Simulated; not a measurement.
## Stack of 1T-SrClI under Bi2Te2Se quintuple layer, shifted by a third of the diagonal in a perpendicular field

The cell holds 8 atoms: 1 I, 1 Sr, 1 Cl, 2 Te, 2 Bi and 1 Se. Cell: a = 4.350 Å, b = 4.350 Å, c = 31.533 Å, α = 90.0°, β = 90.0°, γ = 120.0°. Regions: layer 1: 1T-SrClI, 3 atoms (1 I, 1 Sr and 1 Cl); layer 2: Bi2Te2Se quintuple layer, 5 atoms (2 Te, 2 Bi and 1 Se). Vacuum lies along c.

```yaml
method: plane-wave DFT, PBE-D3(BJ), built-in PAW (and 3 further levels or steps)
program: unnamed code
settings_of_one_run: cutoff 420 eV, 12×12×1 k-mesh, smearing width 0.02585 eV, 2 layers, PAW set soft 2
cost: 10 runs, 24 min in all on 4 threads of Arm Neoverse V2, shared host (the runs of this entry)
notes: The program’s warnings: xc potential rough in thin density. Semilocal functionals give gaps that are too small, and excitons are not included. The field series itself is without spin-orbit coupling.
gap_without_field: 0.809 eV
ionisation_energy_upper_face: 5.55 eV
electron_affinity_upper_face: 4.74 eV
step_between_the_vacuum_levels: -0.448 eV
equivalent_conductor_thickness_atoms_held: 13.9 Å
largest_split_over_2k_that_stays_linear_in_k_at_0p2_v_a: 0.166 eV Å
```

The induced dipole equals that of a perfect conductor 13.91 Å thick, while the outer atoms lie 13.53 Å apart; an out-of-plane ε follows only once a thickness t is chosen, by 1 − 1/ε = 13.91 Å / t. The two faces differ: the vacuum level above lies 0.45 eV lower than the one below.

[Logs are printed without paths, hosts, clocks, repeated set-up lines and the standing remarks that a program may print on its own settings, such as how far it seeks lower states.]

[Hosts, paths, dates, database ids (printed as entryN), source tags and the programs' standing remarks are cut or masked in the printed files.]

[Maps of the electrostatic potential energy from the program leave out the sawtooth potential of an applied field or a dipole correction, so their vacuum need not be flat; planar profiles and work functions include it.]
